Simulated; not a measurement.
Records of electronic-structure calculations.

## 1T-VClI bilayer (AB) in a perpendicular field

The cell holds 6 atoms: 2 I, 2 V and 2 Cl. Its edges and angles: a = 3.898 Å, b = 3.898 Å, c = 27.215 Å, α = 90.0°, β = 90.0°, γ = 120.0°. Regions: layer 1: 1T-VClI, 3 atoms (1 I, 1 V and 1 Cl); layer 2: 1T-VClI, 3 atoms (1 I, 1 V and 1 Cl). Vacuum lies along c.

| Quantity | Value |
| --- | --- |
| method | plane-wave DFT, PBE+U-D3(BJ), built-in PAW (and 2 further levels or steps) |
| program | unnamed code |
| settings of one run | cutoff 420 eV, 12×12×1 k-mesh, smearing width 0.02585 eV, collinear spin, 2 layers, stack 1T-VClI bilayer (AB), PAW set soft 2, Hubbard terms V d U_eff 3 eV, starting moments -0.04 2.57 -0.01 0.04 -2.57 0.01 μB |
| cost | 10 runs, 16 min in all on 4 threads of Arm Neoverse V2, shared host (the runs of this entry) |
| notes | The run is spin-polarised, with a total moment of 0.00 μB a cell (absolute 6.39). The program’s warnings: xc potential rough in thin density. Semilocal functionals give gaps that are too small, and excitons are not included. Spin-orbit coupling is left out, which matters for the bands of elements this heavy. |
| gap without field | 2.71 eV |
| ionisation energy, upper face | 6.41 eV |
| electron affinity, upper face | 3.69 eV |
| step between the vacuum levels | 0.870 eV |
| equivalent conductor thickness, atoms held | 9.02 Å |
| equivalent conductor thickness, atoms relaxed | 9.36 Å |

The induced dipole equals that of a perfect conductor 9.02 Å thick, while the outer atoms lie 9.21 Å apart; an out-of-plane ε follows only once a thickness t is chosen, by 1 − 1/ε = 9.02 Å / t. The two faces differ: the vacuum level above lies 0.87 eV higher than the one below.

[Hosts, paths, dates, database ids (printed as entryN), source tags and the programs' standing remarks are cut or masked in the printed files.]

[Maps of the electrostatic potential energy from the program leave out the sawtooth potential of an applied field or a dipole correction, so their vacuum need not be flat; planar profiles and work functions include it.]
